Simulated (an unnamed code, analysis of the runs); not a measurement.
# Scatterers in a linear Te chain, part 3 of 5

Wanted: T(E), conductance and thermopower of the chain with each of a few defects.

unnamed code; DFT PBE, plane waves, PAW; relaxation of a chain's period (the session's first sound run).

So far, conductance of the lead as this run defines it (G₀): step 3 (the perfect wire) 3.00.

## 5. Transmission, 12 atoms, defect one Te replaced by Sr

This step: DFT PBE, plane waves, PAW; transmission of a junction in a chain (unnamed code).

The cell is now read as a scatterer between two semi-infinite leads, named by two sites one period apart. The scattering states in its self-consistent potential are matched to the leads' states at each energy. One point across is taken, as for a wire in vacuum.

input.yaml

```yaml
crystal:
  lattice:
    - [7.5, 0.0, 0.0]
    - [0.0, 7.5, 0.0]
    - [0.0, 0.0, 34.0562853885]
  atoms:
    - { symbol: Te, position: [0.5, 0.5, 0.0] }
    - { symbol: Te, position: [0.5, 0.5, 0.080822784] }
    - { symbol: Te, position: [0.5, 0.5, 0.161645567] }
    - { symbol: Te, position: [0.5, 0.5, 0.242468351] }
    - { symbol: Te, position: [0.5, 0.5, 0.3251681869] }
    - { symbol: Te, position: [0.5, 0.5, 0.4097819105] }
    - { symbol: Sr, position: [0.5, 0.5, 0.5] }
    - { symbol: Te, position: [0.5, 0.5, 0.5902180895] }
    - { symbol: Te, position: [0.5, 0.5, 0.6748318131] }
    - { symbol: Te, position: [0.5, 0.5, 0.757531649] }
    - { symbol: Te, position: [0.5, 0.5, 0.838354433] }
    - { symbol: Te, position: [0.5, 0.5, 0.919177216] }
kpoints:
  mp_grid: { grid: [1, 1, 4] }
scf:
  occupations: { method: fermi_dirac, width: 0.05 }
hamiltonian:
  xc: pbe
output:
  transmission:
    e_range: [-2, 2]
    de: 0.035
    kmesh: [1, 1]
    reduced_basis: true
    leads: [[11, 0]]
  dos: { projected: true, e_range: [-4, 3] }
  write_potential: true
  write_density: true
  volumetric_format: npy
  elf: true
```

On the command line:

```sh
dft run input.yaml --threads 4 --pin off --max-ram 8192MiB --backend cpu --events-out ev --progress --plain --runs-dir out
```

Numbers of over 12 decimals in the logs are rounded to 6 here.

Log:

```text
[...]
Crystal: 12 atoms, lattice volume = 1915.666 Å³
Basis set: ecut = 420 eV, 37473 PW (Γ)
Bands: 112, of which v1, the nominal top of the filled ones, is band 93 counted from 1 (92 counted from 0)
Symmetry: 16 space group operations
[...]
k-points: 3 of 4
[...]
SCF iter   1: F=—  HF=-80317.544319 eV  |F-HF|=—  |Δ(HF+E_count)|=         —  Δρ=3.82e-3  dr2=8.16e0  ethr=1.77e-3  ⟨swp⟩=13.7  Hψ=1706  notcnv=0
[...]
SCF iter  13: F=-80317.373155 eV  HF=-80317.373155 eV  |F-HF|=7.31e-8  |Δ(HF+E_count)|=   6.17e-9  Δρ=1.04e-6  dr2=8.45e-8  ethr=5.38e-11  ⟨swp⟩=13.7  Hψ=1022  notcnv=0
SCF 1 converged in 13 iterations: F = -80317.373155 eV  dr2 = 8.45e-8
[...]
transmission: 43 of 258 steps passed
transmission: 86 of 258 steps passed
[...]
transmission: 258 of 258 steps passed
WARN: The output density's exchange-correlation potential varies sharply where the density is thin. Do not read a vacuum level from v_tot or v_xc, or from such a field of the output density. On a cell that repeats whose density bears no net charge and no dipole along the vacuum's axis use v_es (v_loc + v_h of the components); under efield.dipole_correction with no amplitude use v_es + v_field, which holds any externa [...]
SCF converged after 13 iterations
Free energy (F): -80317.373155 eV
[...]
Internal energy: -80317.222611 eV  (E = F + TS)
E sigma→0 (E₀):  -80317.297883 eV
Entropy (-TS):   -0.150543 eV (-12.545 meV/atom)
Fermi energy:    -2.064764 eV
[...]
--- Band table (eV) ---
  k-point 0: bands = [... 89 lower, -2.5480, -2.4617, -2.4617, -2.0393, -2.0393, -1.7469, -1.7469, -1.4206, ... 15 higher]
  k-point 1: bands = [... 89 lower, -2.4251, -2.4251, -2.3494, -2.0696, -2.0696, -1.7287, -1.7287, -1.4252, ... 15 higher]
  k-point 2: bands = [... 89 lower, -2.3885, -2.3885, -2.1354, -2.1016, -2.1016, -1.7119, -1.7119, -1.4910, ... 15 higher]
--- Transmission ---
  basis      : 497 plane waves across, 43 finite elements along
  points     : 1, standing for a mesh of 1 x 1
[...]
crystal 0  : Te1, at the sites [11, 0], period 2.7525 Å, over 19.27 Å; its Hamiltonian steps by up to 61.1 meV: too much for a lead, lay more layers or, if its atoms are ordered, name the step of that order
[...]
filled         : 34.9 meV under the level at which it is neutral
    channels       : 3.000000e0 a spin
[...]
junction   : crystal 0 to crystal 0, 0.68 to 31.98 Å
    transmission   : 4.789768e-1 a spin
    error estimate : 1.178513e-4 a spin from the reduction of the transverse basis, at the most 1.848930e-4 at 0.695000 eV
    conductance    : 6.5698e13 S/m² at 300 K (6.5674e13 on every other energy)
    error estimate : 0.0 % from the energy spacing and 0.0 % from band edges of the leads and from resonances (wavevectors taken as independent; lower de), 0.0 % from the reduction of the transverse basis, 3.7 % from the steps of its leads' Hamiltonians or their offsets (lay more layers), 1.2 % from the distance to neutral
    resistance     : 1.2801e-2 Ω µm² beyond half of each lead's own
```

Run time: 41 s. Hardware: 4 threads of Intel Xeon Platinum 8488C (Sapphire Rapids), shared host; peak memory 3.3 GiB.

Numbers from this step:

* energy at zero smearing: -80317.2979 eV
* transmission at the energy nearest the Fermi level, one spin: 0.4790
* step of the lead's Hamiltonian: 61.1 meV
* conductance of the junction: 0.4770 G₀

Transmission, one spin against energy, zero at the Fermi level:

energy (eV), transmission, one spin and a bar:
```
   -2.000      0.221 #######
   -1.895      0.224 #######
   -1.790      0.227 #######
   -1.685      0.233 #######
   -1.615      0.240 #######
   -1.510      0.256 ########
   -1.405      0.272 ########
   -1.300      0.288 #########
   -1.195      0.307 #########
   -1.090      0.333 ##########
   -0.985      0.366 ###########
   -0.915      0.389 ############
   -0.810      0.417 ############
   -0.705      0.434 #############
   -0.600      0.443 #############
   -0.495      0.449 #############
   -0.390      0.459 ##############
   -0.285      0.472 ##############
   -0.215      0.480 ##############
   -0.110      0.487 ###############
   -0.005      0.479 ##############
    0.100      0.458 ##############
    0.205      0.436 #############
    0.310      0.422 #############
    0.415      0.423 #############
    0.485      0.431 #############
    0.590      0.457 ##############
    0.695      0.501 ###############
    0.800      0.580 #################
    0.905      0.725 ######################
    1.010      0.955 #############################
    1.045      1.000 ##############################
    1.115      0.740 ######################
    1.185      0.228 #######
    1.290      0.005 
    1.395      0.013 
    1.500      0.043 #
    1.605      0.068 ##
    1.710      0.086 ##
    1.815      0.100 ###
    1.885      0.107 ###
```

Open channels of the lead, one spin against energy, zero at the Fermi level:

| energy (eV) | open channels of the lead, one spin |
| --- | --- |
| -2.00 | 3 |
| -1.90 | 3 |
| -1.79 | 3 |
| -1.69 | 3 |
| -1.58 | 3 |
| -1.48 | 3 |
| -1.37 | 3 |
| -1.23 | 3 |
| -1.12 | 3 |
| -1.02 | 3 |
| -0.92 | 3 |
| -0.81 | 3 |
| -0.70 | 3 |
| -0.60 | 3 |
| -0.49 | 3 |
| -0.39 | 3 |
| -0.28 | 3 |
| -0.18 | 3 |
| -0.07 | 3 |
| -0.01 | 3 |
| 0.07 | 3 |
| 0.17 | 3 |
| 0.28 | 3 |
| 0.38 | 3 |
| 0.48 | 3 |
| 0.59 | 3 |
| 0.69 | 3 |
| 0.80 | 1 |
| 0.91 | 1 |
| 1.01 | 1 |
| 1.11 | 1 |
| 1.22 | 1 |
| 1.36 | 1 |
| 1.47 | 1 |
| 1.57 | 1 |
| 1.68 | 1 |
| 1.78 | 1 |
| 1.89 | 1 |
| 1.99 | 1 |

Projected DOS an atom over height of the atomic layer and energy from the Fermi level. Layers: Te Te Te Te Te Te Sr Te Te Te Te Te (hydrogen named only where alone); broadened by a Gaussian of 0.15 eV, since few k-points sample the long cell.

Ten even steps from '0' (0.00 states/eV) to '9' (2.69 states/eV), each cell a mean:
```
000000400000
101001710010
322111511122
765421312456
235651015653
322463036422
442366066324
154248084245
423318081332
332408080423
242429092424
636379097363
354395059345
743761016734
779941014997
789522022598
122001010022
000000000000
100011011000
110122022101
000000000000
000000000000
```
Columns: height of the atomic layer (Å) from 0 to 31.3 (not evenly spaced); rows upwards: energy from the Fermi level (eV) from -3.98 to 1.47.

ELF in the ca plane at fractional y = 0.500, with atoms of Te and Sr within 0.2 Å of it. It is the smooth field of the valence electrons, not physical close to the nuclei.

Ten even steps from '0' (0.00) to '9' (0.85), each cell a mean:
```
00000000000000000000000000000000000000000000
00000000000000000000000000000000000000000000
00110000011100000112221100000011222110000011
12321000234310002344443200000123444432000134
35654212467631024677765300000035677764101367
57886423688852236888886200000036888886313688
78887635788874357888886213552126888887534788
66556645665665466556785138998326876566645665
53124555421245565212575269889625752125655421
41003554301034564000464288229724630004654301
52003554410145564101464279559725641014655410
65345655543455566434675159999425764346655543
77777645777775467777886125885126887777635777
68887534789863247889886201221026889887423789
46775312578742125788776300000036778875212578
23443101345420013556554200000134556543100245
01111000122100001233332100000012333321000012
00000000000000000001100000000000011000000000
00000000000000000000000000000000000000000000
00000000000000000000000000000000000000000000
```
Columns run along c (16.0 Å, from fractional 0.22 to 0.69 of the cell), rows up along a (7.5 Å). Atoms in or near the plane, at fractional coordinates: Te at (0.24, 0.50), Te at (0.33, 0.50), Te at (0.41, 0.50), Sr at (0.50, 0.50), Te at (0.59, 0.50), Te at (0.67, 0.50).

Valence density in the ca plane at fractional y = 0.500, with atoms of Te and Sr within 0.2 Å of it. It is the smooth field of the valence electrons, not physical close to the nuclei.

Values in e/Å³, 11 rows by 16 columns, each cell a mean:
```
 0  0  0  0  0  0  0  0  0  0  0  0  0  0  0  0
 0  0  0  0  0  0  0  0  0  0  0  0  0  0  0  0
 0  0  0  0  0  0  0  0  0  0  0  0  0  0  0  0
 0  0  0  0  0  0  0  0  0  0  0  0  0  0  0  0
 3  2  0  3  2  0  4  1  0  2  1  0  3  2  0  4
 7  6  0  9  4  1 10  3  0  2  2  0  8  5  0  9
 1  1  0  2  1  0  2  1  0  1  1  0  1  1  0  2
 0  0  0  0  0  0  0  0  0  0  0  0  0  0  0  0
 0  0  0  0  0  0  0  0  0  0  0  0  0  0  0  0
 0  0  0  0  0  0  0  0  0  0  0  0  0  0  0  0
 0  0  0  0  0  0  0  0  0  0  0  0  0  0  0  0
```
Columns run along c (16.0 Å, from fractional 0.22 to 0.69 of the cell), rows up along a (7.5 Å). Atoms in or near the plane, at fractional coordinates: Te at (0.24, 0.50), Te at (0.33, 0.50), Te at (0.41, 0.50), Sr at (0.50, 0.50), Te at (0.59, 0.50), Te at (0.67, 0.50).

Electrostatic potential energy in the ca plane at fractional y = 0.500, with atoms of Te and Sr within 0.2 Å of it. With pseudopotentials it is smooth inside the atoms' cores, unlike the true potential.

Values in eV, 11 rows by 16 columns, each cell a mean:
```
  3   3   3   3   3   3   3   2   1   1   1   2   2   3   3   3
  3   3   3   3   3   3   3   2   1   0   0   2   3   3   3   3
  2   2   3   2   2   3   3   2   0  -2  -1   1   2   3   3   2
 -4  -4   1  -5  -2   1  -5  -1  -1  -9  -6   0  -4  -2   1  -5
-10 -10  -6  -7 -11  -7  -5 -11  -6 -22 -17  -5  -8 -10  -6  -6
  3   2 -11  10  -3 -11  15  -6  -9 -23 -20  -8   7  -1 -10  12
-13 -12  -4 -13 -11  -4 -12 -10  -5 -19 -14  -3 -12 -11  -3 -13
 -1   0   2  -1   0   2  -1   1  -1  -6  -4   1   0   1   2  -1
  3   3   3   3   3   3   3   2   1  -1  -1   2   3   3   3   3
  3   3   3   3   3   3   3   2   1   0   1   2   3   3   3   3
  3   3   3   3   3   3   3   2   1   1   1   2   2   3   3   3
```
Columns run along c (16.0 Å, from fractional 0.22 to 0.69 of the cell; values clipped at the 3rd and 97th percentile), rows up along a (7.5 Å). Atoms in or near the plane, at fractional coordinates: Te at (0.24, 0.50), Te at (0.33, 0.50), Te at (0.41, 0.50), Sr at (0.50, 0.50), Te at (0.59, 0.50), Te at (0.67, 0.50).

By hand: the program gives 6.5698 × 10^13 S/m² over the cell's cross-section of 56.25 Å² = 5.625 × 10^-19 m², so one cell conducts 3.696 × 10^-5 S. Divided by G0 = 2e²/h = 7.748 × 10^-5 S this is 0.477 G0, a resistance of 27.1 kΩ.

The conductance is 0.477 G₀, with 3 channels a spin open in the lead. The lead's Hamiltonian steps by 61.1 meV, which the program calls too much for a lead.

## 6. Landauer integrals, 12 atoms

This step: Landauer integrals over the computed T(E), interpolated linearly between its energies (analysis of the runs above).

Conductance and thermopower are moments of T(E) over the thermal window; sliding the window along E stands for a gate that leaves T(E) rigid.

This step gave:

* conductance at 300 K, interpolated from T(E): 0.4768 G₀
* thermopower at 300 K: 2.169 μV/K
* Lorenz number over L0: 0.9915

T(E) held rigid; rough near sharp steps of T(E). Table of conductance at 300 K by shift of the leads' level:

| shift of the leads' level (eV) | conductance at 300 K (G₀) |
| --- | --- |
| -1.6 | 0.243 |
| -1.4 | 0.273 |
| -1.2 | 0.306 |
| -1.0 | 0.361 |
| -0.8 | 0.418 |
| -0.6 | 0.442 |
| -0.4 | 0.458 |
| -0.2 | 0.481 |
| 0.0 | 0.477 |
| 0.2 | 0.438 |
| 0.4 | 0.424 |
| 0.6 | 0.462 |
| 0.8 | 0.587 |
| 1.0 | 0.902 |
| 1.2 | 0.227 |
| 1.4 | 0.0164 |
| 1.6 | 0.0661 |

T(E) held rigid; rough near sharp steps of T(E). The thermopower at 300 K by shift of the leads' level:

| shift of the leads' level (eV) | thermopower at 300 K (μV/K) |
| --- | --- |
| -1.65 | -3.27 |
| -1.55 | -4.33 |
| -1.40 | -4.02 |
| -1.30 | -4.14 |
| -1.20 | -5.03 |
| -1.10 | -6.10 |
| -0.95 | -6.12 |
| -0.85 | -4.62 |
| -0.75 | -2.72 |
| -0.65 | -1.42 |
| -0.50 | -1.23 |
| -0.40 | -1.68 |
| -0.30 | -1.88 |
| -0.15 | -0.618 |
| -0.05 | 1.23 |
| 0.05 | 2.92 |
| 0.15 | 3.36 |
| 0.30 | 1.26 |
| 0.40 | -0.954 |
| 0.50 | -3.20 |
| 0.65 | -6.93 |
| 0.75 | -10.8 |
| 0.85 | -15.6 |
| 0.95 | -15.7 |
| 1.10 | 41.6 |
| 1.20 | 129 |
| 1.30 | 236 |
| 1.40 | -83.6 |
| 1.55 | -31.7 |
| 1.65 | -17.6 |

The two levels move by half the bias each and T(E) is held rigid. The current from the zero-bias T(E) by bias:

| bias (V) | current from the zero-bias T(E) (μA) |
| --- | --- |
| 0.000 | 0 |
| 0.100 | 3.69 |
| 0.200 | 7.36 |
| 0.300 | 11.0 |
| 0.400 | 14.6 |
| 0.500 | 18.1 |
| 0.600 | 21.6 |
| 0.700 | 25.0 |
| 0.800 | 28.5 |
| 0.900 | 31.9 |
| 1.000 | 35.3 |
| 1.100 | 38.7 |
| 1.200 | 42.2 |
| 1.300 | 45.8 |
| 1.400 | 49.4 |
| 1.500 | 53.1 |
| 1.600 | 56.9 |
| 1.700 | 60.9 |
| 1.800 | 65.1 |
| 1.900 | 69.5 |
| 2.000 | 74.3 |

By hand, Mott's formula: S = −(π²k²T/3e) d ln T/dE, and π²k²T/3e = 7.33 μV/K × eV at 300 K. The computed T is 0.486 at -0.075 eV and 0.466 at +0.065 eV, so d ln T/dE ≈ -0.294 per eV and S ≈ 2.16 μV/K, against 2.17 from the integrals.

The thermopower is 2.17 μV/K. The Lorenz ratio is 0.99, where the Wiedemann-Franz law gives 1. Moving the level by up to 0.1 eV either way gives 0.25 to 3.3 μV/K.

(Part 3 of 5 ends here.)

[Logs are printed without paths, hosts, clocks, repeated set-up lines and the standing remarks that a program may print on its own settings, such as how far it seeks lower states.]

[Hosts, paths, dates, database ids (printed as entryN), source tags and the programs' standing remarks are cut or masked in the printed files.]
